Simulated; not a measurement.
# Electron–phonon scattering in V3AuC antiperovskite

Aim: how strongly do electrons couple to phonons in V3AuC antiperovskite, and what resistivity does that give?

Main program and level: unnamed code; DFT PBE, scalar-relativistic, plane waves, PAW.

The structure was built from a prototype and need not be the compound's stable phase.

## 1. Set-up

The structure is cubic, space group Pm-3m (No. 221). The conventional cell has a = 3.964 Å, b = 3.964 Å, c = 3.964 Å, α = 90.00°, β = 90.00°, γ = 90.00°. Au has 12 V at 2.80 Å nearest. V has 2 C at 1.98 Å and 8 V at 2.80 Å and 4 Au at 2.80 Å nearest. Nearest to C lie 6 V at 1.98 Å. Farther neighbours are not listed.

## 2. Relaxation

Lattice constant and positions set the bands and the force constants, so the cell is relaxed first.

Contents of input.yaml:

```yaml
crystal:
  lattice:
    - [3.96415, 0.0, 0.0]
    - [0.0, 3.96415, 0.0]
    - [0.0, 0.0, 3.96415]
  atoms:
    - { symbol: Au, position: [0.0, 0.0, 0.0] }
    - { symbol: V, position: [0.5, 0.5, 0.0] }
    - { symbol: V, position: [0.5, 0.0, 0.5] }
    - { symbol: V, position: [0.0, 0.5, 0.5] }
    - { symbol: C, position: [0.5, 0.5, 0.5] }
kpoints:
  mp_grid: { grid: [6, 6, 6] }
hamiltonian:
  xc: pbe
scf:
  occupations: { method: gaussian, width: 0.1 }
output:
  forces: true
  stress: true
  eigenvalues: true
relax:
  adjacent_minimum: "off"
  f_tol: 0.005
  max_steps: 80
  cell: { stress_tol: 0.05 }
```

Command:

```sh
$ dft run input.yaml --threads 4 --pin off --max-ram 16384MiB --backend cpu --events-out ev --progress --plain --runs-dir out
```

Numbers of over 12 decimals in the logs are rounded to 6 here.

What it wrote:

```text
Engine: dft, aarch64-unknown-linux-gnu
Pseudopotentials: kind: paw
Pseudopotential: Au, paw, valence charge 19, recommended cutoff 420 eV (normal), Au.paw
Pseudopotential: V, paw, valence charge 13, recommended cutoff 420 eV (normal), V.paw
Pseudopotential: C, paw, valence charge 4, recommended cutoff 420 eV (normal), C.paw
Functional definition: PBE
  parameter kappa = 0.804
  parameter beta = 0.066725
  exchange = pbe_x(kappa = kappa, mu = beta*pi^2/3)
  correlation = pbe_c(beta = beta)
Crystal: 5 atoms, lattice volume = 62.295 Å³
Basis set: ecut = 420 eV, 1213 PW (Γ), exchange–correlation on 54×54×54 points (8 copies of the dense FFT grid, shifted against one another)
Bands: 38, of which v1, the nominal top of the filled ones, is band 31 counted from 1 (30 counted from 0)
Symmetry: 48 space group operations
Space group: Pm-3m (ITA 221), of the structure as read, at distance tolerance 4.0e-5 Å
k-points: 20 of 216
Non-local potential: Au, projectors of the file, l = 0: 3, l = 1: 2, l = 2: 2, l = 3: 1
Non-local potential: V, projectors of the file, l = 0: 3, l = 1: 2, l = 2: 3, l = 3: 1
Non-local potential: C, projectors of the file, l = 0: 2, l = 1: 2, l = 2: 1
PAW form: soft (Blöchl's): semilocal exchange-correlation on the pseudo side does not see the compensation charge
PAW one-centre angular grid: Au, 590 points (default); XC on 64 Gauss nodes
PAW one-centre angular grid: V, 590 points (default); XC on 64 Gauss nodes
PAW one-centre angular grid: C, 110 points (default); XC on 64 Gauss nodes
Initial density: superposition of atomic densities (neutral atoms: chi_scale 0, normalization atom), corrected by the library's trained network
Initial wavefunctions: pseudopotential atomic-orbital guess
Functional: x = pbe(κ = 0.804, μ = 0.219515), c = pbe(β = 0.066725)
SCF iter   1: F=—  HF=-22138.959601 eV  |F-HF|=—  |Δ(HF+E_count)|=         —  Δρ=1.08e-2  dr2=6.85e-2  ethr=1.77e-3  ⟨swp⟩=4.2  Hψ=2316  notcnv=0
preconditioner: auto → Kerker (q_TF=auto, 2.726 Å⁻¹)  [metal: Δε(μ)=0.064 eV  Ē_g=5.256 eV  σ=0.100 eV  W_gap=0.35  n_scr=18 (ndim 8)  ℏωp=25.8 eV  f_vac=0.000  D(μ)=3.06/eV (n_scr^D=26)]
SCF iter   2: F=—  HF=-22138.947246 eV  |F-HF|=—  |Δ(HF+E_count)|=   1.24e-2  Δρ=4.20e-3  dr2=9.36e-3  ethr=1.11e-4  ⟨swp⟩=2.0  Hψ=1110  notcnv=0  defer=24
SCF iter   3: F=—  HF=-22138.945258 eV  |F-HF|=—  |Δ(HF+E_count)|=   1.99e-3  Δρ=1.36e-3  dr2=1.22e-3  ethr=1.51e-5  ⟨swp⟩=2.0  Hψ=924  notcnv=0  defer=24
SCF iter   4: F=—  HF=-22138.944999 eV  |F-HF|=—  |Δ(HF+E_count)|=   2.59e-4  Δρ=4.31e-4  dr2=1.47e-4  ethr=1.97e-6  ⟨swp⟩=2.0  Hψ=914  notcnv=0  defer=24
SCF iter   5: F=—  HF=-22138.944954 eV  |F-HF|=—  |Δ(HF+E_count)|=   4.47e-5  Δρ=1.02e-4  dr2=5.38e-6  ethr=2.37e-7  ⟨swp⟩=2.0  Hψ=957  notcnv=0  defer=24
SCF iter   6: F=—  HF=-22138.945009 eV  |F-HF|=—  |Δ(HF+E_count)|=   5.49e-5  Δρ=2.48e-5  dr2=2.17e-7  ethr=8.67e-9  ⟨swp⟩=2.1  Hψ=1116  notcnv=0  defer=24
SCF iter   7: F=-22138.945009 eV  HF=-22138.945009 eV  |F-HF|=1.52e-9  |Δ(HF+E_count)|=   2.03e-8  Δρ=5.28e-6  dr2=1.16e-8  ethr=1.61e-10  ⟨swp⟩=6.8  Hψ=2502  notcnv=0
SCF 1 converged in 7 iterations: F = -22138.945009 eV  dr2 = 1.16e-8
  greatest PAW one-centre occupation: 1.001 electrons in one spin orbital (limit 2), on the Au atom at site 0 (counted from 0), in its partial waves of l = 0
relax step   1: F+E_penalty+E_count = -22138.94500890 eV  Δ(F+E_penalty+E_count) = +0.000e0 eV  max|allowed force component| = 4.286e-29 eV/Å  Δτ_max = 0.0000 Å  P = +6.088 GPa  Ω = 62.295 Å³  (7 SCF iters, dr2 threshold 1.00e-7 eV, accepted)
Crystal: 5 atoms, lattice volume = 63.972 Å³
Basis set: ecut = 420 eV, 1237 PW (Γ), exchange–correlation on 54×54×54 points (8 copies of the dense FFT grid, shifted against one another)
Initial density: handed on by an earlier stage of this run
Initial wavefunctions: those handed on with the density
iter 1 solved again at ethr=1.74e-4 eV; its pass at ethr=3.10e-3 eV (dr2=1.08e-1 eV) is discarded
SCF iter   1: F=—  HF=-22138.997690 eV  |F-HF|=—  |Δ(HF+E_count)|=         —  Δρ=8.57e-3  dr2=1.11e-1  ethr=1.74e-4  ⟨swp⟩=1.0  Hψ=3415  notcnv=0
preconditioner: auto → Resta (q_TF=auto, 2.714 Å⁻¹)  ε∞=24.6  [insulator: Δε(μ)=0.124 eV  Ē_g=5.234 eV  σ=0.100 eV  W_gap=0.60  n_scr=18 (ndim 8)  ℏωp=25.4 eV  f_vac=0.000  D(μ)=2.65/eV (n_scr^D=26)  ε∞_Penn≈24.6]
SCF iter   2: F=—  HF=-22138.980343 eV  |F-HF|=—  |Δ(HF+E_count)|=   1.73e-2  Δρ=3.78e-3  dr2=2.63e-2  ethr=1.74e-4  ⟨swp⟩=2.0  Hψ=849  notcnv=0
SCF iter   3: F=—  HF=-22138.974934 eV  |F-HF|=—  |Δ(HF+E_count)|=   5.41e-3  Δρ=1.03e-3  dr2=1.24e-3  ethr=4.25e-5  ⟨swp⟩=2.0  Hψ=1011  notcnv=0
SCF iter   4: F=—  HF=-22138.974608 eV  |F-HF|=—  |Δ(HF+E_count)|=   3.25e-4  Δρ=4.32e-4  dr2=1.51e-4  ethr=2.00e-6  ⟨swp⟩=2.4  Hψ=1256  notcnv=0
SCF iter   5: F=—  HF=-22138.974591 eV  |F-HF|=—  |Δ(HF+E_count)|=   1.71e-5  Δρ=1.17e-4  dr2=6.16e-6  ethr=2.43e-7  ⟨swp⟩=2.0  Hψ=1021  notcnv=0
SCF iter   6: F=-22138.974591 eV  HF=-22138.974591 eV  |F-HF|=1.26e-7  |Δ(HF+E_count)|=   5.45e-7  Δρ=1.84e-5  dr2=2.46e-7  ethr=8.06e-10  ⟨swp⟩=4.2  Hψ=3118  notcnv=0
SCF 2 converged in 6 iterations: F = -22138.974591 eV  dr2 = 2.46e-7
relax step   2: F+E_penalty+E_count = -22138.97459062 eV  Δ(F+E_penalty+E_count) = -2.958e-2 eV  max|allowed force component| = 4.441e-29 eV/Å  Δτ_max = 0.0000 Å  P = +0.048 GPa  Ω = 63.972 Å³  energy of the carried Pulay correction = -1.790e-3 eV  (6 SCF iters, dr2 threshold 5.00e-7 eV, accepted)
Initial wavefunctions: pseudopotential atomic-orbital guess (no wavefunctions were taken with the density)
iter 1 solved again at ethr=5.41e-8 eV; its pass at ethr=3.10e-3 eV (dr2=3.35e-5 eV) is discarded
SCF iter   1: F=—  HF=-22138.976414 eV  |F-HF|=—  |Δ(HF+E_count)|=         —  Δρ=2.07e-4  dr2=1.18e-6  ethr=5.41e-8  ⟨swp⟩=3.4  Hψ=4298  notcnv=0
preconditioner: auto → Kerker (q_TF=auto, 2.714 Å⁻¹)  [metal: Δε(μ)=0.071 eV  Ē_g=5.185 eV  σ=0.100 eV  W_gap=0.38  n_scr=18 (ndim 8)  ℏωp=25.4 eV  f_vac=0.000  D(μ)=3.16/eV (n_scr^D=26)]
SCF iter   2: F=—  HF=-22138.976459 eV  |F-HF|=—  |Δ(HF+E_count)|=   4.58e-5  Δρ=1.07e-4  dr2=3.68e-7  ethr=1.91e-9  ⟨swp⟩=2.0  Hψ=1344  notcnv=0
SCF iter   3: F=—  HF=-22138.976475 eV  |F-HF|=—  |Δ(HF+E_count)|=   1.51e-5  Δρ=9.30e-6  dr2=2.82e-8  ethr=5.93e-10  ⟨swp⟩=2.0  Hψ=961  notcnv=0
SCF iter   4: F=—  HF=-22138.976475 eV  |F-HF|=—  |Δ(HF+E_count)|=   4.95e-8  Δρ=2.93e-6  dr2=5.84e-9  ethr=4.55e-11  ⟨swp⟩=2.5  Hψ=1130  notcnv=0
SCF iter   5: F=—  HF=-22138.976475 eV  |F-HF|=—  |Δ(HF+E_count)|=   4.38e-9  Δρ=9.70e-7  dr2=6.40e-10  ethr=9.41e-12  ⟨swp⟩=2.0  Hψ=1029  notcnv=0
SCF iter   6: F=-22138.976475 eV  HF=-22138.976475 eV  |F-HF|=3.64e-12  |Δ(HF+E_count)|=  8.00e-11  Δρ=3.06e-7  dr2=3.25e-11  ethr=1.00e-12  ⟨swp⟩=3.0  Hψ=2690  notcnv=0
SCF 3 converged in 6 iterations: F = -22138.976475 eV  dr2 = 3.25e-11
relax step   3: F+E_penalty+E_count = -22138.97647461 eV  Δ(F+E_penalty+E_count) = -1.884e-3 eV  max|allowed force component| = 3.048e-29 eV/Å  Δτ_max = 0.0000 Å  P = +0.078 GPa  Ω = 63.972 Å³  stress off target by 7.78e-2 GPa  SCF on the basis re-selected at this cell (its energy is not comparable with the rows above)  (6 SCF iters)
[...]
relax step   4: F+E_penalty+E_count = -22138.97645690 eV  Δ(F+E_penalty+E_count) = +1.771e-5 eV  max|allowed force component| = 1.628e-28 eV/Å  Δτ_max = 0.0000 Å  P = +0.004 GPa  Ω = 63.994 Å³  energy of the carried Pulay correction = -2.336e-5 eV  (6 SCF iters, dr2 threshold 1.51e-8 eV, accepted)
iter 1 solved again at ethr=5.26e-8 eV; its pass at ethr=3.10e-3 eV (dr2=3.26e-5 eV) is discarded
SCF iter   1: F=—  HF=-22138.976513 eV  |F-HF|=—  |Δ(HF+E_count)|=         —  Δρ=7.69e-6  dr2=1.19e-8  ethr=5.26e-8  ⟨swp⟩=3.4  Hψ=4302  notcnv=0
preconditioner: auto → Kerker (q_TF=auto, 2.714 Å⁻¹)  [metal: Δε(μ)=0.071 eV  Ē_g=5.183 eV  σ=0.100 eV  W_gap=0.38  n_scr=18 (ndim 8)  ℏωp=25.4 eV  f_vac=0.000  D(μ)=3.16/eV (n_scr^D=26)]
SCF iter   2: F=—  HF=-22138.976502 eV  |F-HF|=—  |Δ(HF+E_count)|=   1.09e-5  Δρ=3.97e-6  dr2=4.58e-9  ethr=1.92e-11  ⟨swp⟩=3.0  Hψ=1653  notcnv=0
SCF iter   3: F=—  HF=-22138.976502 eV  |F-HF|=—  |Δ(HF+E_count)|=  4.00e-10  Δρ=2.69e-6  dr2=1.66e-9  ethr=7.38e-12  ⟨swp⟩=2.0  Hψ=933  notcnv=0
SCF iter   4: F=—  HF=-22138.976502 eV  |F-HF|=—  |Δ(HF+E_count)|=  6.66e-10  Δρ=1.01e-6  dr2=1.94e-10  ethr=2.68e-12  ⟨swp⟩=2.0  Hψ=962  notcnv=0
iter 5 did not close the SCF: its close was put off for the readings that it lacked (scf_convergence_deferred on its scf_iter line)
SCF iter   5: F=-22138.976502 eV  HF=-22138.976502 eV  |F-HF|=0.00e0  |Δ(HF+E_count)|=  1.35e-10  Δρ=2.21e-7  dr2=1.01e-11  ethr=1.00e-12  ⟨swp⟩=1.8  Hψ=798  notcnv=0
SCF iter   6: F=-22138.976502 eV  HF=-22138.976502 eV  |F-HF|=3.64e-12  |Δ(HF+E_count)|=    0.00e0  Δρ=1.60e-7  dr2=7.46e-12  ethr=1.00e-12  ⟨swp⟩=2.5  Hψ=2061  notcnv=0
SCF 5 converged in 6 iterations: F = -22138.976502 eV  dr2 = 7.46e-12
relax step   5: F+E_penalty+E_count = -22138.97650238 eV  Δ(F+E_penalty+E_count) = -4.547e-5 eV  max|allowed force component| = 9.256e-29 eV/Å  Δτ_max = 0.0000 Å  P = +0.004 GPa  Ω = 63.994 Å³  stress off target by 3.56e-3 GPa  SCF on the basis re-selected at this cell (its energy is not comparable with the rows above)  (6 SCF iters)
basis re-selected at this cell: Δ(F+E_penalty+E_count) = -4.547e-5 eV, ΔP = -0.000 GPa vs the last step (what re-selecting the basis moved, of the pressure what is left beyond the Pulay correction that the steps carried, after the strain that the cell walked since its last selection, with what the two solves' SCF thresholds leave and, on support functions, any second-order correction that the steps lacked; it is no m [...]
SCF converged after 6 iterations
Free energy (F): -22138.976502 eV
Harris-Foulkes:  -22138.976502 eV  (|F-HF|=3.64e-12)
Internal energy: -22138.960720 eV  (E = F + TS)
E sigma→0 (E₀):  -22138.968611 eV
Entropy (-TS):   -0.015782 eV (-3.156 meV/atom)
Fermi energy:    17.369570 eV
--- Per-component energies (eV) ---
  E_band       = -673.760713
  E_kinetic    = 1701.435649
  E_local      = -4621.942873  (includes V_loc(G=0)·N_el)
  E_nonlocal   = -43.380841
  E_hartree    = 2039.191987
  E_xc         = -669.774563
  E_vxc        = -834.155357  (∫ρ·V_xc dr)
  E_paw        = -13139.305385  (= ΣΔE_a)
  E_vpaw       = -954.103681  (= ΣTr[D̂ρ^β])
  E_aug_tail   = 0.002372  (compensation charges beyond the density's cutoff)
  E_ewald      = -7405.187066
  E_smearing   = -0.015782  (= −TS)
  E_closure    = 0.000000  (closes the sum)
  Σ components = -22138.976502   (vs F -22138.976502, Δ=0.00e0)
--- Forces (eV/Å), atoms counted from 1 ---
  atom   1  Au    -0.00000000     0.00000000     0.00000000
  atom   2  V      0.00000000    -0.00000000    -0.00000000
  atom   3  V      0.00000000     0.00000000     0.00000000
  atom   4  V     -0.00000000     0.00000000    -0.00000000
  atom   5  C     -0.00000000     0.00000000     0.00000000
  max |Σ_I F_I| component: 4.63e-29 eV/Å
--- Stress (GPa, compression-positive) ---
        0.003565       0.000000      -0.000000
        0.000000       0.003565       0.000000
       -0.000000       0.000000       0.003565
  P = ⅓ Tr σ = 0.0036 GPa (0.036 kbar)
--- Band table (eV; the first three rows and the last of 20) ---
  k-point 0: bands = [... 27 lower, 15.9876, 15.9876, 17.2299, 17.2299, 18.7222, 18.7222, 18.9327, 18.9327, ... 3 higher]
  k-point 1: bands = [... 27 lower, 16.1085, 16.1085, 16.9666, 17.3215, 18.4500, 18.6155, 18.6155, 18.6801, ... 3 higher]
  k-point 2: bands = [... 27 lower, 15.7178, 16.0356, 16.0356, 17.5884, 17.7507, 18.2835, 18.2835, 18.5588, ... 3 higher]
  k-point 19: bands = [... 27 lower, 17.0371, 17.0371, 17.1175, 17.1175, 17.1175, 18.2119, 18.2119, 18.2119, ... 3 higher]
--- Relaxed structure (3 steps of the walk, 3 accepted, 2 SCFs on fresh bases) ---
  F+E_penalty+E_count = -22138.97650238 eV   max|allowed force component| = 9.256e-29 eV/Å   (the final SCF, on the basis selected at the relaxed cell)
  cell:  # Å, volume = 63.9942 Å³
    - [3.999879, 0, 0]
    - [0, 3.999879, 0.0]
    - [0, 0.0, 3.999879]
  atoms:
    - { symbol: Au, position: [0, 0, 0] }
    - { symbol: V, position: [0.500000, 0.500000, 0] }
    - { symbol: V, position: [0.500000, 0, 0.500000] }
    - { symbol: V, position: [0, 0.500000, 0.500000] }
    - { symbol: C, position: [0.500000, 0.500000, 0.500000] }
```

Elapsed: 5.8 s, on 4 threads of Arm Neoverse V1, shared host; peak memory 0.41 GiB; 19 s of CPU time.

This run has no spin polarisation, although V can carry a moment.

Step by step:

```
step  energy less that of the first step (eV)  largest force component (eV/Å)  pressure (GPa)  volume (Å³)
   1                                   0.0000                          0.0000            6.09        62.29
   2                                  -0.0296                          0.0000            0.05        63.97
  3*                                  -0.0315                          0.0000            0.08        63.97
   4                                  -0.0314                          0.0000            0.00        63.99
  5*                                  -0.0315                          0.0000            0.00        63.99
```

Relaxation steps marked * repeat the geometry before them on a plane-wave basis chosen anew for their cell, so energy and pressure can jump there.

The run keeps the 48 symmetry operations that it works with, so distortions that break them were not tested.

```
conventional cell, symmetrised  before  after  change
                         a (Å)   3.964  4.000  +0.9 %
                         b (Å)   3.964  4.000  +0.9 %
                         c (Å)   3.964  4.000  +0.9 %
              volume (Å³/atom)   12.46  12.80  +2.7 %
```

Final coordinates:

```xyz
5
Lattice="3.9999 0.0000 0.0000 0.0000 3.9999 0.0000 0.0000 0.0000 3.9999" Properties=species:S:1:pos:R:3 pbc="T T T"
Au    0.0000    0.0000    0.0000
V     1.9999    1.9999    0.0000
V     1.9999    0.0000    1.9999
V     0.0000    1.9999    1.9999
C     1.9999    1.9999    1.9999
```

This step gave:

```
pressure          : 0.003565 GPa
volume per atom   : 12.80 Å³
metallic on mesh  : yes
gap on the k-mesh : 0 eV
```

The largest force is now zero by symmetry and the largest stress component 0.0036 GPa, small enough for phonons.

[end of part 1 of 3]

[Logs are printed without paths, hosts, clocks, repeated set-up lines and the standing remarks that a program may print on its own settings, such as how far it seeks lower states.]

[Hosts, paths, dates, database ids (printed as entryN), source tags and the programs' standing remarks are cut or masked in the printed files.]
